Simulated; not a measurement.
# Quasiparticle gap of PtSe2/PtSe2 (commensurate twisted bilayer), part 2 of 2

Wanted: the gap of PtSe2/PtSe2 (commensurate twisted bilayer) with a many-body correction, and the time that it takes.

PBE, then G0W0 on it, plane waves, PAW. Known limits of the many-body steps: finite bands, screening cutoff and k mesh; no spin-orbit coupling in G0W0; no spin polarisation.

So far. Step 3 (The PBE band structure): Over mesh and path the gap is 0.609 eV, in a supercell, where edges may be folded.

## 4. One-shot GW

G0W0 replaces the xc potential by a self-energy built once from the orbitals of the start. Levels are corrected in the window of bands that the input names, at points of the mesh.

This step: G0W0 on PBE, plane waves, PAW; PAW set soft_1.

input.yaml reads:

```yaml
crystal:
  lattice:
    - [9.8951099034, 0.0, 0.0]
    - [-4.9475549517, 8.5694165496, 0.0]
    - [0.0, 0.0, 39.7]
  atoms:
    - { symbol: Pt, position: [0.380656822, 0.4755950478, 0.429612813] }
    - { symbol: Pt, position: [0.5244049522, 0.9050617742, 0.429612813] }
    - { symbol: Pt, position: [0.6666666667, 0.3333333333, 0.4288249824] }
    - { symbol: Pt, position: [0.8083103978, 0.7627422374, 0.4288508694] }
    - { symbol: Pt, position: [0.9544318397, 0.1916896022, 0.4288508694] }
    - { symbol: Pt, position: [0.0949382258, 0.619343178, 0.429612813] }
    - { symbol: Pt, position: [0.2372577626, 0.0455681603, 0.4288508694] }
    - { symbol: Se, position: [0.5711762349, 0.7141598695, 0.4624183261] }
    - { symbol: Se, position: [0.7189287298, 0.1456607157, 0.4613523405] }
    - { symbol: Se, position: [0.8543392843, 0.5732680141, 0.4613523405] }
    - { symbol: Se, position: [0.0, 0.0, 0.4619622182] }
    - { symbol: Se, position: [0.1429836347, 0.4288237651, 0.4624183261] }
    - { symbol: Se, position: [0.2858401305, 0.8570163653, 0.4624183261] }
    - { symbol: Se, position: [0.4267319859, 0.2810712702, 0.4613523405] }
    - { symbol: Se, position: [0.6175530008, 0.5239658452, 0.3961585411] }
    - { symbol: Se, position: [0.7618999003, 0.9545603029, 0.3959478065] }
    - { symbol: Se, position: [0.9064128444, 0.3824469992, 0.3961585411] }
    - { symbol: Se, position: [0.0454396971, 0.8073395975, 0.3959478065] }
    - { symbol: Se, position: [0.1926604025, 0.2381000997, 0.3959478065] }
    - { symbol: Se, position: [0.3333333333, 0.6666666667, 0.3970795916] }
    - { symbol: Se, position: [0.4760341548, 0.0935871556, 0.3961585411] }
    - { symbol: Pt, position: [0.8089283812, 0.0473234887, 0.570387187] }
    - { symbol: Pt, position: [0.0960755708, 0.4749770644, 0.5711491306] }
    - { symbol: Pt, position: [0.3789014937, 0.9039244292, 0.5711491306] }
    - { symbol: Pt, position: [0.6666666667, 0.3333333333, 0.5711750176] }
    - { symbol: Pt, position: [0.9526765113, 0.7616048925, 0.570387187] }
    - { symbol: Pt, position: [0.2383951075, 0.1910716188, 0.570387187] }
    - { symbol: Pt, position: [0.5250229356, 0.6210985063, 0.5711491306] }
    - { symbol: Se, position: [0.571433433, 0.8593270692, 0.6040521935] }
    - { symbol: Se, position: [0.8572991785, 0.2842196675, 0.6038414589] }
    - { symbol: Se, position: [0.1406729308, 0.7121063638, 0.6040521935] }
    - { symbol: Se, position: [0.426920489, 0.1427008215, 0.6038414589] }
    - { symbol: Se, position: [0.7157803325, 0.573079511, 0.6038414589] }
    - { symbol: Se, position: [0.0, 0.0, 0.6029204084] }
    - { symbol: Se, position: [0.2878936362, 0.428566567, 0.6040521935] }
    - { symbol: Se, position: [0.6144046035, 0.0933986525, 0.5386476595] }
    - { symbol: Se, position: [0.9066013475, 0.521005951, 0.5386476595] }
    - { symbol: Se, position: [0.1903496987, 0.9525067971, 0.5375816739] }
    - { symbol: Se, position: [0.478994049, 0.3855953965, 0.5386476595] }
    - { symbol: Se, position: [0.7621570985, 0.8096503013, 0.5375816739] }
    - { symbol: Se, position: [0.0474932029, 0.2378429015, 0.5375816739] }
    - { symbol: Se, position: [0.3333333333, 0.6666666667, 0.5380377818] }
  periodic: [true, true, false]
kpoints:
  mp_grid: { grid: [3, 3, 1] }
hamiltonian:
  xc: pbe
  pseudopotentials: { kind: paw, paw: { folder: soft_1 } }
scf:
  occupations: { method: fixed }
  convergence: { dr2_threshold: 1.0e-10 }
gw:
  n_empty_bands: 1933
  ecut_chi: 52.0
  qp_bands: [v4, c4]
  qp_kpoints: band_edges
  screening: { model: contour_deformation }
```

On the command line:

```bash
$ dft run input.yaml --threads 32 --pin off --max-ram 82944MiB --backend cuda --events-out ev --progress --plain --runs-dir out --devices 1 --max-vram 78GiB
```

Numbers of over 12 decimals in the logs are rounded to 6 here.

Output:

```text
GPUs: using 1 of 1 available (devices: 1).
[...]
Crystal: 42 atoms, lattice volume = 3366.374 Å³
Basis set: ecut = 420 eV, 65941 PW (Γ)
Bands: 420, of which v1, the nominal top of the filled ones, is band 350 counted from 1 (349 counted from 0)
Symmetry: 6 space group operations
[...]
k-points: 3 of 9 (time reversal used)
[...]
SCF iter   1: F=—  HF=-328507.631748 eV  |F-HF|=—  |Δ(HF+E_count)|=         —  Δρ=4.09e-2  dr2=6.22e1  ethr=3.10e-3  ⟨swp⟩=6.0  Hψ=4409  notcnv=0  defer=194
[...]
SCF iter   6: F=—  HF=-328496.505062 eV  |F-HF|=—  |Δ(HF+E_count)|=   6.71e-3  Δρ=2.92e-4  dr2=4.79e-3  ethr=6.75e-6  ⟨swp⟩=4.0  Hψ=2054  notcnv=0  defer=202
[...]
SCF iter  17: F=—  HF=-328496.506209 eV  |F-HF|=—  |Δ(HF+E_count)|=  3.49e-10  Δρ=1.28e-7  dr2=3.88e-9  ethr=1.00e-12  ⟨swp⟩=3.0  Hψ=1588  notcnv=0  defer=201  recentre
[...]
SCF iter  19: F=-328496.506209 eV  HF=-328496.506209 eV  |F-HF|=1.51e-9  |Δ(HF+E_count)|=   1.86e-9  Δρ=1.95e-8  dr2=1.31e-11  ethr=1.00e-12  ⟨swp⟩=28.0  Hψ=8792  notcnv=0
SCF 1 converged in 19 iterations: F = -328496.506209 eV  dr2 = 1.31e-11
[...]
the band table was solved once the SCF had ended and its energy, with any forces and stress, was formed, with the checks that follow a solve (6583 applications of the Hamiltonian). They found nothing against the state; the energy, forces and stress were not computed again (output.eigenvalues in the input reference)
[...]
G₀W₀ screening: q 1/3
[... further progress lines ...]
[...]
SCF converged after 19 iterations
Free energy (F): -328496.506209 eV
[...]
Internal energy: -328496.506209 eV  (E = F + TS)
E sigma→0 (E₀):  -328496.506209 eV
Fermi energy:    -5.093085 eV
[...]
° read free of the cell's end (the report's vacuum.weakly_bound_levels)
  °? not known for the slab's own: over its row's bound_up_to_ev there, or no deeper under its free states than its continued_xc_part_ev in size
--- G₀W₀: contour deformation, 7 samples at zero and on the imaginary axis and 1 off it, 9 q-points, 1933 empty bands' worth ---
  eigenvalues of the whole cell's RPA ε∞ on this k-mesh (on a slab, of 1 + 4πα/V) = 1.2494, 6.3516, 6.3516; static W/v taken at q = 0 is 0.333206
  bands read: the sum over 2283 bands ends inside a degenerate multiplet in 1 slot, whose members it reads at an even weight; the widest, k=2: bands 2283 to 2284 (counted from 1) at 1/2 each
  gw.qp_kpoints: band_edges: 3 of 3 stored k-points solved, in 1 pass; an edge of the gap read off the rows below is read off those points alone
    ik  band        ε_KS         Σx   Σc(E_QP)       V_xc       Z   E_QP_lin       E_QP  E_QP is
     0   347     -5.7730   -17.7872     1.6610   -16.1609  0.7129    -5.7383    -5.7383  root
     0   348     -5.7356   -18.0350     1.6809   -16.3966  0.7137    -5.6932    -5.6931  root
     0   349     -5.7356   -18.0350     1.6809   -16.3966  0.7137    -5.6932    -5.6931  root
     0   350     -5.4564   -16.7989     1.3694   -15.4621  0.7103    -5.4239    -5.4238  root
     0   351     -4.2215   -16.1146    -2.3619   -19.1020  0.7188    -3.5710    -3.5960  root
     0   352     -4.2086   -15.8341    -2.3767   -18.8256  0.7196    -3.5704    -3.5938  root
     0   353     -4.2086   -15.8341    -2.3767   -18.8256  0.7196    -3.5704    -3.5938  root
     0   354     -4.1809   -16.2323    -2.3895   -19.2579  0.7182    -3.5174    -3.5449  root
     1   347     -5.7738   -19.4875     2.0145   -17.5138  0.7119    -5.7331    -5.7330  root
     1   348     -5.7476   -19.6531     2.0555   -17.6320  0.7107    -5.7132    -5.7132  root
     1   349     -5.4330   -19.1968     1.7160   -17.5569  0.7152    -5.3571    -5.3569  root
     1   350     -5.0931   -18.5081     1.4834   -17.1148  0.7177    -5.0033    -5.0030  root
     1   351     -4.3504   -16.2825    -2.2565   -19.1688  0.7236    -3.6919    -3.7205  root
     1   352     -4.2348   -16.1495    -2.3723   -19.1513  0.7191    -3.5795    -3.6054  root
     1   353     -4.2262   -16.3013    -2.3711   -19.3084  0.7191    -3.5628    -3.5902  root
     1   354     -4.1966   -16.2143    -2.3955   -19.2456  0.7186    -3.5331    -3.5608  root
     2   347     -5.9193   -19.5934     2.2299   -17.3592  0.7061    -5.9235    -5.9235  root
     2   348     -5.3999   -19.0097     1.6311   -17.4615  0.7155    -5.3171    -5.3169  root
     2   349     -5.3999   -19.0097     1.6311   -17.4615  0.7155    -5.3171    -5.3169  root
     2   350     -5.3221   -18.8428     1.5127   -17.4248  0.7161    -5.2277    -5.2274  root
     2   351     -4.4452   -16.4031    -2.1386   -19.1594  0.7266    -3.8031    -3.8275  root
     2   352     -4.4244   -16.3991    -2.1679   -19.1887  0.7261    -3.7770    -3.8027  root
     2   353     -4.4244   -16.3991    -2.1679   -19.1887  0.7261    -3.7770    -3.8027  root
     2   354     -4.0043   -16.2205    -2.6453   -19.5314  0.7116    -3.3090    -3.3388  root
```

It took 2.8 min on 1 × NVIDIA GB200 (shared by 2 runs) with 32 threads of Arm Neoverse V2, shared host; peak memory 20 GiB; 5.6 min of CPU time.

Numbers from this step:

```yaml
bands_summed: 2283
plane_waves_in_the_screening_matrix: 2825
q_points_in_the_mesh: 9
g0w0_gap_over_the_corrected_points: 1.176 eV
k_of_the_valence_top: 0, 0.3333, 0
k_of_the_conduction_bottom: 0.3333, 0.3333, 0
starting_gap_on_the_mesh: 0.6479 eV
z_at_the_valence_top: 0.7177
z_at_the_conduction_bottom: 0.7266
least_direct_g0w0_gap_over_the_corrected_points: 1.282 eV
```

Over all 3 irreducible mesh points the G0W0 gap is 1.176 eV, in a supercell, where edges may be folded. The PBE gap of this run on the mesh is 0.648 eV. The two states that bound the G0W0 gap lie that far apart at the start, so the correction of the gap is 1.176 − 0.648 = +0.528 eV.

Labels follow the order of the start: v1 is the top filled band, c1 the lowest empty one; levels that stay degenerate share a row, the window can cut a multiplet, doubted levels are not marked in this list, bands outside the window were not corrected, and the list may be a part of the corrected levels. Levels before and after the correction, in eV, zero at the valence-band top of each column:

```csv
,conduction bottom,valence top
Kohn-Sham,0.65,0.00
G0W0,1.18,0.00
```

|  | level | occupation | energy (eV) |
| --- | --- | --- | --- |
| Kohn-Sham | (0 0.333 0) v3 | 2 | -0.655 |
| Kohn-Sham | (0 0.333 0) v2 | 2 | -0.340 |
| Kohn-Sham | (0 0.333 0) v1 | 2 | 0.000 |
| Kohn-Sham | (0 0.333 0) c1 | 0 | 0.743 |
| Kohn-Sham | (0 0.333 0) c2 | 0 | 0.858 |
| Kohn-Sham | (0 0.333 0) c3 | 0 | 0.867 |
| Kohn-Sham | (0.333 0.333 0) v3-v2 | 2 | -0.307 |
| Kohn-Sham | (0.333 0.333 0) v1 | 2 | -0.229 |
| Kohn-Sham | (0.333 0.333 0) c1 | 0 | 0.648 |
| Kohn-Sham | (0.333 0.333 0) c2-c3 | 0 | 0.669 |
| G0W0 | (0 0.333 0) v3 | 2 | -0.710 |
| G0W0 | (0 0.333 0) v2 | 2 | -0.354 |
| G0W0 | (0 0.333 0) v1 | 2 | 0.000 |
| G0W0 | (0 0.333 0) c1 | 0 | 1.282 |
| G0W0 | (0 0.333 0) c2 | 0 | 1.398 |
| G0W0 | (0 0.333 0) c3 | 0 | 1.413 |
| G0W0 | (0.333 0.333 0) v3-v2 | 2 | -0.314 |
| G0W0 | (0.333 0.333 0) v1 | 2 | -0.224 |
| G0W0 | (0.333 0.333 0) c1 | 0 | 1.176 |
| G0W0 | (0.333 0.333 0) c2-c3 | 0 | 1.200 |

The parts of the quasiparticle energy for the two states that bound the G0W0 gap, in eV on the run's own scale (QP = start + Σx + Σc − Vxc, with Σc at the quasiparticle energy):

```csv
edge,k,band,start,Σx,Σc,Vxc,Z,QP
valence top,"(0.000, 0.333, 0.000)",350,−5.093,−18.508,1.483,−17.115,0.718,−5.003
conduction bottom,"(0.333, 0.333, 0.000)",351,−4.445,−16.403,−2.139,−19.159,0.727,−3.828
```

## 5. Spin-orbit coupling in PBE

This run has two-component orbitals with spin-orbit coupling.

This step: DFT, PBE with spin-orbit coupling, plane waves, PAW; PAW set soft_1.

input.yaml, as its differences from that of step 4:

```diff
@@ -51,13 +51,23 @@
   mp_grid: { grid: [3, 3, 1] }
+  band_path:
+    path:
+      - [0.0, 0.0, 0.0]
+      - [0.5, 0.0, 0.0]
+      - [0.3333333333, 0.3333333333, 0.0]
+      - [0.35, 0.0, 0.0]
+      - [0.3833333333, 0.2333333333, 0.0]
+      - [0.2333333333, 0.2333333333, 0.0]
+    npoints: 1
 hamiltonian:
   xc: pbe
-  pseudopotentials: { kind: paw, paw: { folder: soft_1 } }
+  pseudopotentials: { kind: paw_fr, paw: { folder: soft_1 } }
 scf:
-  occupations: { method: fixed }
-  convergence: { dr2_threshold: 1.0e-10 }
-gw:
-  n_empty_bands: 1933
-  ecut_chi: 52.0
-  qp_bands: [v4, c4]
-  qp_kpoints: band_edges
-  screening: { model: contour_deformation }
+  occupations: { method: fermi_dirac, width: 0.02 }
+  n_extra_bands: 36
+magnetization:
+  noncollinear: true
+  spin_orbit: true
+output:
+  eigenvalues: true
+  forces: true
+  stress: true
```

Output:

```text
[...]
GPUs: using 1 of 1 available (devices: 1).
[...]
non-collinear run that drives no moment, with spin-orbit: no starting moment large enough to seed its density (crystal.atoms[].spin), no starting occupations that ask for one, no magnetisation constraint and no magnetic field, so the semilocal B_xc is pinned to zero
[...]
Crystal: 42 atoms, lattice volume = 3366.374 Å³
Basis set: ecut = 420 eV, 65941 PW (Γ), exchange–correlation on 144×144×540 points (8 copies of the dense FFT grid, shifted against one another)
Bands: 736, of which v1, the nominal top of the filled ones, is band 700 counted from 1 (699 counted from 0)
Symmetry: 6 space group operations + 6 with time reversal
[...]
k-points: 3 of 9 (time reversal used)
Projection manifold: j_resolved (fully-relativistic pseudo-atomic orbitals)
[...]
SCF iter   1: F=—  HF=-328999.111753 eV  |F-HF|=—  |Δ(HF+E_count)|=         —  Δρ=4.24e-2  dr2=7.03e1  dr2_m=0.00e0 (ungated)  ethr=3.10e-3  |M|=0.00e0 ∫|m|=0.00e0 μB  |m|>n=0.0e0 m-floor=0.0e0 τ_xc=0.0e0  β_m=0.30  ⟨swp⟩=9.7  Hψ=12834  notcnv=0
[...]
spin=Noncollinear: Resta preconditioning applied to the charge; magnetization (m_x, m_y, m_z) channels mix plain (no charge-response kernel on spin).
SCF iter   2: F=—  HF=-328986.900225 eV  |F-HF|=—  |Δ(HF+E_count)|=    1.22e1  Δρ=1.55e-2  dr2=3.42e0  dr2_m=0.00e0 (ungated)  ethr=3.10e-3  |M|=0.00e0 ∫|m|=0.00e0 μB  |m|>n=0.0e0 m-floor=0.0e0 τ_xc=0.0e0  β_m=0.32  ⟨swp⟩=3.3  Hψ=4460  notcnv=0  defer=54
[...]
SCF iter   6: F=—  HF=-328986.311714 eV  |F-HF|=—  |Δ(HF+E_count)|=   2.23e-3  Δρ=3.28e-4  dr2=1.08e-2  dr2_m=0.00e0 (ungated)  ethr=1.37e-6  |M|=0.00e0 ∫|m|=0.00e0 μB  |m|>n=0.0e0 m-floor=0.0e0 τ_xc=0.0e0  β_m=0.62  ⟨swp⟩=3.0  Hψ=4604  notcnv=0  defer=54
[...]
SCF 1 converged in 13 iterations: F = -328986.315518 eV  dr2 = 2.83e-8
[...]
SCF converged after 13 iterations
[...]
```

The job ended after 23 s (1 × NVIDIA GB200 (shared by 2 runs) with 32 threads; peak memory 12 GiB).

Numbers from this step:

```
gap                             : 0.5707 eV
valence top at                  : k = (0.350, 0.000, 0.000)
conduction bottom at            : k = (0.383, 0.233, 0.000)
least direct gap                : 0.6703 eV
cell height                     : 39.70 Å
thickness between outer atoms   : 8.262 Å
ionisation potential (top face) : 5.028 eV
electron affinity (top face)    : 4.457 eV
```

Over mesh and listed points the gap is 0.571 eV, in a supercell, where edges may be folded. PBE+SOC against PBE: 0.571 − 0.609 = −0.038 eV, with the same mesh, set of files (read in its fully relativistic form for the spin-orbit run) and cutoff, and both edges at the same k points. The spin-orbit run sees mesh and listed points alone, so its gap is an upper bound: the coupling can move an edge off these points, the more so as this crystal has no centre of inversion, and the change over the zone, its sign included where it is small, is not known.

## 6. Side by side

Each gap is the least one over the points named; times are wall times on shared hosts, not benchmarks. A G0W0 time includes the run's own self-consistent start. Runs with listed points see these and the mesh alone, so an edge that moves elsewhere is missed.

```csv
level,mesh,"files, cutoff","bands summed, screening",points,gap (eV),valence top,conduction bottom,least direct gap (eV),time
PBE,3×3×1,"soft_1 PAW, 420 eV",-,mesh and path,0.609,"(0.350, 0.000, 0.000)","(0.383, 0.233, 0.000)",0.697,13 s
PBE+SOC,3×3×1,"soft_1 PAW, 420 eV",-,mesh and listed points,0.571,"(0.350, 0.000, 0.000)","(0.383, 0.233, 0.000)",0.670,23 s
G0W0@PBE,3×3×1,"soft_1 PAW, 420 eV","2283, 52 eV",all 3 irreducible mesh points,1.176,"(0.000, 0.333, 0.000)","(0.333, 0.333, 0.000)",1.282,2.8 min
```

## 7. Outcome

```yaml
pbe_gap_over_mesh_and_path: 0.609 eV, in a supercell, where edges may be folded
g0w0_pbe_gap_over_all_3_irreducible_mesh_points: 1.176 eV, in a supercell, where edges may be folded
pbe_soc_gap_over_mesh_and_listed_points: 0.571 eV
gw_settings: 3×3×1 mesh, 1933 empty bands, screening to 52 eV, PAW set soft_1 files
known_limits: finite bands, screening cutoff and k mesh; no spin-orbit coupling in G0W0; no spin polarisation
```

What this shows: Over all 3 irreducible mesh points the G0W0 gap is 1.176 eV, in a supercell, where edges may be folded. The PBE gap of this run on the mesh is 0.648 eV. The two states that bound the G0W0 gap lie that far apart at the start, so the correction of the gap is 1.176 − 0.648 = +0.528 eV. The valence state moves by −5.003 − (−5.093) = +0.090 eV and the conduction state by −3.828 − (−4.445) = +0.617 eV, on the run's own scale; how far single levels stand from their limit in bands is not shown. No level off the mesh was corrected, so the G0W0 gap over the whole zone is not known from these runs. No second run with other bands and screening cutoff is shown, so the distance to the basis limit is not known. PBE+SOC against PBE: 0.571 − 0.609 = −0.038 eV, with the same mesh, set of files (read in its fully relativistic form for the spin-orbit run) and cutoff, and both edges at the same k points. The spin-orbit run sees mesh and listed points alone, so its gap is an upper bound: the coupling can move an edge off these points, the more so as this crystal has no centre of inversion, and the change over the zone, its sign included where it is small, is not known. What spin-orbit coupling does to the G0W0 levels was not computed, so no sum with the G0W0 gap is formed. The G0W0 runs are scalar-relativistic. The runs have no spin polarisation, and the cell holds Pt; whether a magnetic state lies lower is not shown here. Where d states form a band edge, one-shot GW is known to depend on its start; the orbital character of the edges was not analysed here. No pair of G0W0 runs that differ in the mesh alone is shown (3×3×1 is a supercell whose nearest images lie 30 Å apart), so the error from the mesh is not known here. G0W0 is shown with one set of atomic data (soft_1 PAW), so the error from the files is not known here.

[Paths, hosts, dates, memory and timing lines, banners, echoed tables and standing remarks are left out of the program output.]

[Logs are printed without paths, hosts, clocks, repeated set-up lines and the standing remarks that a program may print on its own settings, such as how far it seeks lower states.]

[Runs of the session that timed out or met a known fault of the program may be left out.]

[Cells called generated may have been cut or substituted from an entry of the Crystallography Open Database or the Materials Project.]

[Hosts, paths, dates, database ids (printed as entryN), source tags and the programs' standing remarks are cut or masked in the printed files.]
